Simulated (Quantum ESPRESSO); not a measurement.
# Na2S: valence-band photoemission, part 4 of 10

What would valence photoemission of Na2S look like, and what sets its shape?

Quantum ESPRESSO 7.5; DFT, PBE, plane waves, ultrasoft GBRV pseudopotentials, scalar-relativistic.

So far. Step 2 (The base run: self-consistent run): At this level the gap is 2.48 eV on the k-mesh of the self-consistent run, which can miss the band edges.

The database entry behind the starting cell differs from later determinations by our own check (about 0.15 % long), so it need not match the best structure at ambient conditions.

**4. Projected DOS and spectra (continued)**

Window up to 11.9 eV. Shell moments, by row:

| element | shell | occupied states an atom | centre of occupied part (eV) | rms width of occupied part (eV) | centre up to the window's top (eV) | rms width up to the window's top (eV) |
| --- | --- | --- | --- | --- | --- | --- |
| S | 3s | 1.812 | -9.757 | 1.256 | -8.42 | 4.414 |
| S | 3p | 5.355 | -0.6615 | 1.089 | 0.01063 | 2.367 |
| Na | 3s | 0.3756 | -3.849 | 4.391 | 4.249 | 4.689 |
| Na | 2p | 5.991 | -22.24 | 0.07534 | -22.24 | 0.07534 |
| Na | 3p* | 0.05163 | -1.428 | 2.797 | 8.855 | 2.346 |

Recipe: projected DOS times atomic cross section and asymmetry factor (unpolarised light, 54.7° from the beam), occupied states only, a Lorentzian width of 0.05 eV growing by 0 eV per eV of binding energy, and a resolution of 0.45 eV. Curves are cut 10 eV under the photon energy, above any shell that the free atom's threshold puts out of reach, or at the lower edge of the window: 8.8 eV at 21.2 eV, 24.1 eV at 40.8 eV, 24.1 eV at 400 eV, 24.1 eV at 1486.7 eV and 24.1 eV at 5414.7 eV. A star in tables and legends marks shells that hold the states left over by the projection (0.4 % of the filled ones), a stand-in for orbitals that the files don't project on. Matrix elements of the solid and inelastic losses aren't modelled, nor non-dipole terms, which matter above 3 keV.

Share of each shell in the spectrum's area (%), by photon energy:

```csv
shell,21.2 eV,40.8 eV,400 eV,1486.7 eV,5414.7 eV
S 3s,0.0,3.8,5.8,21.0,52.7
S 3p,99.0,7.3,12.0,16.1,12.6
Na 2p,0.0,88.5,81.8,62.2,33.3
```

Cross sections used, in Mb an electron:

```csv
shell,21.2 eV,40.8 eV,400 eV,1486.7 eV,5414.7 eV
S 3s,-,0.21,0.013,9.8e-4,4.3e-5
S 3p,1.1,0.14,0.0092,2.5e-4,3.5e-6
Na 2p,-,0.74,0.028,4.4e-4,4.1e-6
```

**5. The base run: bands**

The bands are solved at chosen points on the fixed potential.

File bands.in:

```
&control
  calculation = 'bands'
  prefix = 'pes'
  outdir = './tmp'
  pseudo_dir = './pp'
  verbosity = 'high'
/
&system
  ibrav = 0
  nat = 3
  ntyp = 2
  ecutwfc = 40.0
  ecutrho = 200.0
  occupations = 'smearing'
  nbnd = 22
  smearing = 'fd'
  degauss = 0.00147
/
&electrons
  conv_thr = 1.8e-08
  mixing_beta = 0.5
  electron_maxstep = 120
  diago_full_acc = .true.
/
ATOMIC_SPECIES
S 32.0600 s_pbe_v1.4.uspp.F.UPF
Na 22.9898 na_pbe_v1.5.uspp.F.UPF
CELL_PARAMETERS angstrom
 0.000000000 3.273500000 3.273500000
 3.273500000 0.000000000 3.273500000
 3.273500000 3.273500000 0.000000000
ATOMIC_POSITIONS crystal
S 0.000000000 0.000000000 0.000000000
Na 0.750000000 0.750000000 0.750000000
Na 0.250000000 0.250000000 0.250000000
K_POINTS crystal
92
 0.00000000 0.00000000 0.00000000 1
 0.03333333 0.00000000 0.03333333 1
 0.06666667 0.00000000 0.06666667 1
 0.10000000 0.00000000 0.10000000 1
 0.13333333 0.00000000 0.13333333 1
 0.16666667 0.00000000 0.16666667 1
 ! [... 84 more points ...]
 0.50000000 0.01666667 0.51666667 1
 0.50000000 0.00000000 0.50000000 1
```

Started as:

```bash
$ OMP_NUM_THREADS=1 mpirun -n 4 pw.x -nk 4 -in bands.in > bands.out
```

Log:

```text
[banner, memory and clock lines left out]
Program PWSCF v.7.5 starts

          URL

     Atomic positions and unit cell read from directory:
     ./tmp/pes.save/

     Message from routine setup:
     using ibrav=0 with symmetry is DISCOURAGED, use correct ibrav instead

     G-vector sticks info

     bravais-lattice index     =            0
     lattice parameter (alat)  =       8.7484  a.u.
     unit-cell volume          =     473.4386 (a.u.)^3
     number of atoms/cell      =            3
     number of atomic types    =            2
     number of electrons       =        24.00
     number of Kohn-Sham states=           22
     kinetic-energy cutoff     =      40.0000  Ry
     charge density cutoff     =     200.0000  Ry
     Exchange-correlation=  SLA  PW   PBX  PBC
                           (   1   4   3   4   0   0   0)

     celldm(1)=   8.748351  celldm(2)=   0.000000  celldm(3)=   0.000000
     celldm(4)=   0.000000  celldm(5)=   0.000000  celldm(6)=   0.000000

     crystal axes: (cart. coord. in units of alat)
               a(1) = (   0.000000   0.707107   0.707107 )
               a(2) = (   0.707107   0.000000   0.707107 )
               a(3) = (   0.707107   0.707107   0.000000 )

     reciprocal axes: (cart. coord. in units 2 pi/alat)
               b(1) = ( -0.707107  0.707107  0.707107 )
               b(2) = (  0.707107 -0.707107  0.707107 )
               b(3) = (  0.707107  0.707107 -0.707107 )

     PseudoPot. # 1 for S  read from file:
     ./pp/s_pbe_v1.4.uspp.F.UPF
     Pseudo is Ultrasoft + core correction, Zval =  6.0
     Generated by new atomic code, or converted to UPF format
     Using radial grid of  907 points,  6 beta functions with:
                l(1) =   0
                l(2) =   0
                l(3) =   1
                l(4) =   1
                l(5) =   2
                l(6) =   2
     Q(r) pseudized with  8 coefficients,  rinner =    1.300   1.300   1.300
                                                       1.300   1.300

     PseudoPot. # 2 for Na read from file:
     ./pp/na_pbe_v1.5.uspp.F.UPF
     Pseudo is Ultrasoft, Zval =  9.0
     Generated by new atomic code, or converted to UPF format
     Using radial grid of  819 points,  5 beta functions with:
                l(1) =   0
                l(2) =   0
                l(3) =   1
                l(4) =   1
                l(5) =   2
     Q(r) pseudized with  8 coefficients,  rinner =    1.250   1.250   1.250
                                                       1.250   1.250

     atomic species   valence    mass     pseudopotential
     S                 6.00    32.06000     S ( 1.00)
     Na                9.00    22.98980     Na( 1.00)

     48 Sym. Ops., with inversion, found

                                    s                        frac. trans.

      isym =  1     identity

 cryst.   s( 1) = (     1          0          0      )
                  (     0          1          0      )
                  (     0          0          1      )

 cart.    s( 1) = (  1.0000000 -0.0000000  0.0000000 )
                  ( -0.0000000  1.0000000  0.0000000 )
                  ( -0.0000000  0.0000000  1.0000000 )

      isym =  2     180 deg rotation - cart. axis [0,0,1]

 cryst.   s( 2) = (     0          1         -1      )
                  (     1          0         -1      )
                  (     0          0         -1      )

 cart.    s( 2) = ( -1.0000000  0.0000000  0.0000000 )
                  (  0.0000000 -1.0000000  0.0000000 )
                  (  0.0000000 -0.0000000  1.0000000 )

      isym =  3     180 deg rotation - cart. axis [0,1,0]

 cryst.   s( 3) = (     0         -1          1      )
                  (     0         -1          0      )
                  (     1         -1          0      )

 cart.    s( 3) = ( -1.0000000 -0.0000000 -0.0000000 )
                  (  0.0000000  1.0000000 -0.0000000 )
                  (  0.0000000  0.0000000 -1.0000000 )

      isym =  4     180 deg rotation - cart. axis [1,0,0]

 cryst.   s( 4) = (    -1          0          0      )
                  (    -1          0          1      )
                  (    -1          1          0      )

 cart.    s( 4) = (  1.0000000  0.0000000 -0.0000000 )
                  ( -0.0000000 -1.0000000 -0.0000000 )
                  ( -0.0000000 -0.0000000 -1.0000000 )

      isym =  5     180 deg rotation - cart. axis [1,1,0]

 cryst.   s( 5) = (    -1          0          1      )
[...]
cart.    s( 5) = ( -0.0000000  1.0000000 -0.0000000 )
[...]
isym =  6     180 deg rotation - cart. axis [1,-1,0]

 cryst.   s( 6) = (     0         -1          0      )
[...]
cart.    s( 6) = (  0.0000000 -1.0000000 -0.0000000 )
[...]
isym =  7      90 deg rotation - cart. axis [0,0,-1]

 cryst.   s( 7) = (     0          1          0      )
[...]
cart.    s( 7) = (  0.0000000  1.0000000  0.0000000 )
[...]
isym =  8      90 deg rotation - cart. axis [0,0,1]

 cryst.   s( 8) = (     1          0         -1      )
[...]
cart.    s( 8) = ( -0.0000000 -1.0000000  0.0000000 )
[...]
isym =  9     180 deg rotation - cart. axis [1,0,1]

 cryst.   s( 9) = (    -1          1          0      )
[...]
cart.    s( 9) = (  0.0000000  0.0000000  1.0000000 )
[...]
isym = 10     180 deg rotation - cart. axis [-1,0,1]

 cryst.   s(10) = (     0          0         -1      )
[...]
cart.    s(10) = ( -0.0000000  0.0000000 -1.0000000 )
[...]
isym = 11      90 deg rotation - cart. axis [0,1,0]

 cryst.   s(11) = (     0          0          1      )
[...]
cart.    s(11) = ( -0.0000000 -0.0000000  1.0000000 )
[...]
isym = 12      90 deg rotation - cart. axis [0,-1,0]

 cryst.   s(12) = (     1         -1          0      )
[...]
cart.    s(12) = (  0.0000000 -0.0000000 -1.0000000 )
[...]
isym = 13     180 deg rotation - cart. axis [0,1,1]

 cryst.   s(13) = (     1          0          0      )
[...]
cart.    s(13) = ( -1.0000000  0.0000000 -0.0000000 )
[...]
isym = 14     180 deg rotation - cart. axis [0,1,-1]

 cryst.   s(14) = (    -1          0          0      )
[...]
cart.    s(14) = ( -1.0000000 -0.0000000  0.0000000 )
[...]
isym = 15      90 deg rotation - cart. axis [-1,0,0]

 cryst.   s(15) = (     0         -1          1      )
[...]
Dynamical RAM for           addusdens:      16.33 MB

     The potential is recalculated from file :
     ./tmp/pes.save/charge-density

     Starting wfcs are   14 randomized atomic wfcs +    8 random wfcs

     Band Structure Calculation
     Davidson diagonalization with overlap

     Computing kpt #:     1  of    23 on this pool

     Computing kpt #:     2  of    23 on this pool

     Computing kpt #:     3  of    23 on this pool

     Computing kpt #:     4  of    23 on this pool

     Computing kpt #:     5  of    23 on this pool

     Computing kpt #:     6  of    23 on this pool

     Computing kpt #:     7  of    23 on this pool

     Computing kpt #:     8  of    23 on this pool

     Computing kpt #:     9  of    23 on this pool

     Computing kpt #:    10  of    23 on this pool

     Computing kpt #:    11  of    23 on this pool

     Computing kpt #:    12  of    23 on this pool

     Computing kpt #:    13  of    23 on this pool

     Computing kpt #:    14  of    23 on this pool

     Computing kpt #:    15  of    23 on this pool

     Computing kpt #:    16  of    23 on this pool

     Computing kpt #:    17  of    23 on this pool

     Computing kpt #:    18  of    23 on this pool

     Computing kpt #:    19  of    23 on this pool

     Computing kpt #:    20  of    23 on this pool

     Computing kpt #:    21  of    23 on this pool

     Computing kpt #:    22  of    23 on this pool

     Computing kpt #:    23  of    23 on this pool

     ethr =  7.50E-11,  avg # of iterations = 41.1

     End of band structure calculation

          k = 0.0000 0.0000 0.0000 (  2085 PWs)   bands (ev):

   -48.4458 -48.4342 -20.3951 -20.3951 -20.3951 -20.3421 -20.3421 -20.3421
    -8.2699   1.8661   1.8661   1.8661   4.3432   9.5874   9.5874   9.5874
    11.1957  11.1957  13.0835  13.0835  13.0835  15.2695

          k = 0.0000 0.0471-0.0000 (  2037 PWs)   bands (ev):

   -48.4457 -48.4342 -20.3952 -20.3952 -20.3944 -20.3430 -20.3421 -20.3421
    -8.2665   1.8306   1.8605   1.8605   4.3964   9.5593   9.6024   9.6024
    11.0668  11.2103  13.1088  13.1088  13.1690  15.3211

          k = 0.0000 0.0943-0.0000 (  2033 PWs)   bands (ev):

   -48.4456 -48.4343 -20.3956 -20.3956 -20.3923 -20.3456 -20.3418 -20.3418
    -8.2566   1.7331   1.8440   1.8440   4.5459   9.4787   9.6473   9.6473
    10.7492  11.2541  13.1841  13.1841  13.3646  15.4723

          k =-0.0000 0.1414 0.0000 (  2025 PWs)   bands (ev):

   -48.4454 -48.4345 -20.3962 -20.3962 -20.3888 -20.3497 -20.3415 -20.3415
    -8.2406   1.5947   1.8176   1.8176   4.7675   9.3548   9.7210   9.7210
    10.3486  11.3270  13.3079  13.3079  13.5881  15.7140

          k =-0.0000 0.1886 0.0000 (  2021 PWs)   bands (ev):

   -48.4451 -48.4348 -20.3969 -20.3969 -20.3842 -20.3552 -20.3410 -20.3410
    -8.2190   1.4358   1.7828   1.7828   5.0345   9.1997   9.8218   9.8218
     9.9326  11.4289  13.4775  13.4775  13.8072  16.0338

          k = 0.0000 0.2357-0.0000 (  2017 PWs)   bands (ev):

   -48.4448 -48.4351 -20.3979 -20.3979 -20.3786 -20.3619 -20.3404 -20.3404
    -8.1927   1.2718   1.7416   1.7416   5.3211   9.0259   9.5427   9.9479
     9.9479  11.5596  13.6876  13.6876  14.0174  16.4194

          k =-0.0000 0.2828 0.0000 (  2009 PWs)   bands (ev):

   -48.4444 -48.4355 -20.3989 -20.3989 -20.3722 -20.3695 -20.3397 -20.3397
    -8.1630   1.1127   1.6960   1.6960   5.5996   8.8442   9.2126  10.0968
    10.0968  11.7185  13.9294  13.9294  14.2187  16.8597

          k =-0.0000 0.3300 0.0000 (  2020 PWs)   bands (ev):

   -48.4440 -48.4359 -20.4000 -20.4000 -20.3775 -20.3654 -20.3390 -20.3390
    -8.1309   0.9649   1.6484   1.6484   5.8374   8.6638   8.9771  10.2661
    10.2661  11.9053  14.1865  14.1865  14.4047  17.3452

          k = 0.0000 0.3771-0.0000 (  2020 PWs)   bands (ev):

[...]
10.4528  12.1190  14.4283  14.4283  14.5564  17.3430

          k = 0.0000 0.4243-0.0000 (  2028 PWs)   bands (ev):

[...]
10.6534  12.3584  14.6029  14.6029  14.6362  17.1340

          k = 0.0000 0.4714-0.0000 (  2016 PWs)   bands (ev):

[...]
10.8631  12.6212  14.5951  14.6499  14.6499  17.0245

          k =-0.0000 0.5185 0.0000 (  2016 PWs)   bands (ev):

[...]
11.0747  12.9034  14.4130  14.5574  14.5574  16.7710

          k =-0.0000 0.5657 0.0000 (  2024 PWs)   bands (ev):

[...]
11.2771  13.1970  14.1345  14.3817  14.3817  16.2857

          k =-0.0000 0.6128 0.0000 (  2024 PWs)   bands (ev):

[...]
11.4530  13.4841  13.8391  14.1940  14.1940  15.8610

          k = 0.0000 0.6600-0.0000 (  2036 PWs)   bands (ev):

[...]
11.5773  13.6100  13.7217  14.0525  14.0525  15.5406

          k = 0.0000 0.7071 0.0000 (  2044 PWs)   bands (ev):

[...]
11.6230  13.5223  13.8225  13.9996  13.9996  15.4121

          k = 0.0118 0.7071 0.0118 (  2044 PWs)   bands (ev):

[...]
k = 0.0236 0.7071 0.0236 (  2044 PWs)   bands (ev):

[...]
k = 0.0354 0.7071 0.0354 (  2040 PWs)   bands (ev):

[...]
k = 0.0471 0.7071 0.0471 (  2038 PWs)   bands (ev):

[...]
k = 0.0589 0.7071 0.0589 (  2042 PWs)   bands (ev):

[...]
k = 0.0707 0.7071 0.0707 (  2032 PWs)   bands (ev):

[...]
k = 0.0825 0.7071 0.0825 (  2032 PWs)   bands (ev):

[...]
k = 0.0943 0.7071 0.0943 (  2026 PWs)   bands (ev):

[...]
k = 0.1061 0.7071 0.1061 (  2034 PWs)   bands (ev):

[...]
k = 0.1179 0.7071 0.1179 (  2034 PWs)   bands (ev):

[...]
k = 0.1296 0.7071 0.1296 (  2034 PWs)   bands (ev):

[...]
k = 0.1414 0.7071 0.1414 (  2043 PWs)   bands (ev):

[...]
k = 0.1532 0.7071 0.1532 (  2035 PWs)   bands (ev):

[...]
k = 0.1650 0.7071 0.1650 (  2039 PWs)   bands (ev):

[...]
k = 0.4596 0.4596-0.0000 (  2019 PWs)   bands (ev):

[...]
k = 0.4243 0.4243-0.0000 (  2023 PWs)   bands (ev):

[...]
k = 0.2121 0.2121-0.0000 (  2017 PWs)   bands (ev):

[...]
k = 0.1061 0.1061-0.0000 (  2025 PWs)   bands (ev):

[...]
12.6161  12.6161  12.7391  14.4153  14.4153  14.6366

          k = 0.3300 0.3300 0.3300 (  2021 PWs)   bands (ev):

[...]
12.9412  12.9830  12.9830  13.9910  13.9910  14.3149

          k = 0.3536 0.3536 0.3536 (  2036 PWs)   bands (ev):

[...]
13.0375  13.2193  13.2193  13.7351  13.7351  14.1788

          k = 0.3536 0.3771 0.3300 (  2024 PWs)   bands (ev):

[...]
13.0030  13.1553  13.2324  13.6786  13.8023  14.3049

          k = 0.3536 0.4007 0.3064 (  2022 PWs)   bands (ev):

   -48.4399 -48.4399 -20.3823 -20.3786 -20.3711 -20.3709 -20.3629 -20.3618
    -8.0261   0.2476   1.6864   1.7248   6.7272   8.1402   9.0544   9.1047
    12.9125  12.9772  13.2970  13.6231  13.9651  14.5556

          k = 0.3536 0.4243 0.2828 (  2012 PWs)   bands (ev):

   -48.4399 -48.4399 -20.3862 -20.3826 -20.3712 -20.3709 -20.3590 -20.3579
    -8.0222   0.2690   1.6304   1.7131   6.8262   7.9838   9.1180   9.1793
    12.7362  12.8053  13.4198  13.6089  14.1758  14.8374

          k = 0.3536 0.4478 0.2593 (  2020 PWs)   bands (ev):

   -48.4399 -48.4399 -20.3902 -20.3865 -20.3712 -20.3709 -20.3552 -20.3541
    -8.0169   0.2987   1.5582   1.6965   6.9570   7.8132   9.2065   9.2388
    12.4753  12.7055  13.5952  13.6180  14.4123  15.1232

          k = 0.3536 0.4714 0.2357 (  2020 PWs)   bands (ev):

   -48.4399 -48.4399 -20.3941 -20.3903 -20.3711 -20.3708 -20.3516 -20.3505
    -8.0106   0.3361   1.4745   1.6746   7.1133   7.6403   9.2756   9.3181
    12.2155  12.6216  13.6397  13.8188  14.6643  15.3976

          k = 0.3536 0.4950 0.2121 (  2018 PWs)   bands (ev):

[... further rows ...]
```

Elapsed: 13 s, on 4 MPI ranks of Arm Neoverse V2, shared host.

Numbers from this step:

```
gap on the path              : 2.477 eV
least direct gap on the path : 2.477 eV
valence top on path          : 1.00e-4 eV
```

The electronic bands at the labelled points (eV, zero at the valence-band maximum; v1 is the highest filled band, c1 the lowest empty one):

```
          point      v4     v3     v2     v1    c1    c2
              Γ  -10.14   0.00   0.00   0.00  2.48  7.72
0.47 of the way  -10.00  -0.90  -0.22  -0.22  3.97  6.80
              X   -9.82  -1.46  -0.46  -0.46  3.85  5.99
0.47 of the way   -9.82  -1.41  -0.59  -0.43  4.03  6.14
              U   -9.83  -1.22  -0.92  -0.35  4.54  6.40
      jump to K   -9.83  -1.22  -0.92  -0.35  4.54  6.40
0.47 of the way   -9.96  -1.14  -0.43  -0.07  4.54  6.64
              Γ  -10.14   0.00   0.00   0.00  2.48  7.72
0.47 of the way  -10.03  -0.92  -0.06  -0.06  3.71  7.10
              L   -9.89  -1.64  -0.13  -0.13  4.78  6.44
0.53 of the way   -9.85  -1.38  -0.66  -0.29  5.30  5.81
              W   -9.82  -1.01  -1.01  -0.58  4.81  7.20
0.47 of the way   -9.82  -1.32  -0.66  -0.53  4.29  6.40
              X   -9.82  -1.46  -0.46  -0.46  3.85  5.99
```

The electronic bands as a text plot (rows in eV, shown from -8.0 to 5.6 only):

```
    5.3 |                   +++                     ++++
    4.8 |                 ++   ++              +++++    +++++
    4.2 |     ++++++   +++                   ++              +++
    3.6 |    +      +++          ++        ++                   +
    3.1 |  ++                      ++    ++
    2.5 |++                          ++++
    1.9 |
    1.4 |
    0.8 |
    0.2 |***                     ************
   -0.3 | ****************************  ***  ********************
   -0.9 |     ***       ******* ***        **         ********
   -1.5 |        *********  ****             ***********    *****
   -2.0 |
   -2.6 |
   -3.2 |
   -3.7 |
   -4.3 |
   -4.9 |
   -5.4 |
   -6.0 |
   -6.6 |
   -7.1 |
   -7.7 |
         Γ           X  U|K            Γ         L        W     X
```

At this level the gap is 2.48 eV on the path.

The path shows a direct gap of 2.48 eV (valence top at Γ, conduction bottom at Γ).

(Continued in part 5 of 10.)

[Logs are printed without paths, hosts, clocks, repeated set-up lines and the standing remarks that a program may print on its own settings, such as how far it seeks lower states.]

[Hosts, paths, dates, database ids (printed as entryN), source tags and the programs' standing remarks are cut or masked in the printed files.]

[Maps of the electrostatic potential energy from the unnamed code leave out the sawtooth potential of an applied field or a dipole correction, so their vacuum need not be flat; work functions include it.]

[Peak lists hold at most the 14 tallest peaks of each spectrum; further lines can be left out.]
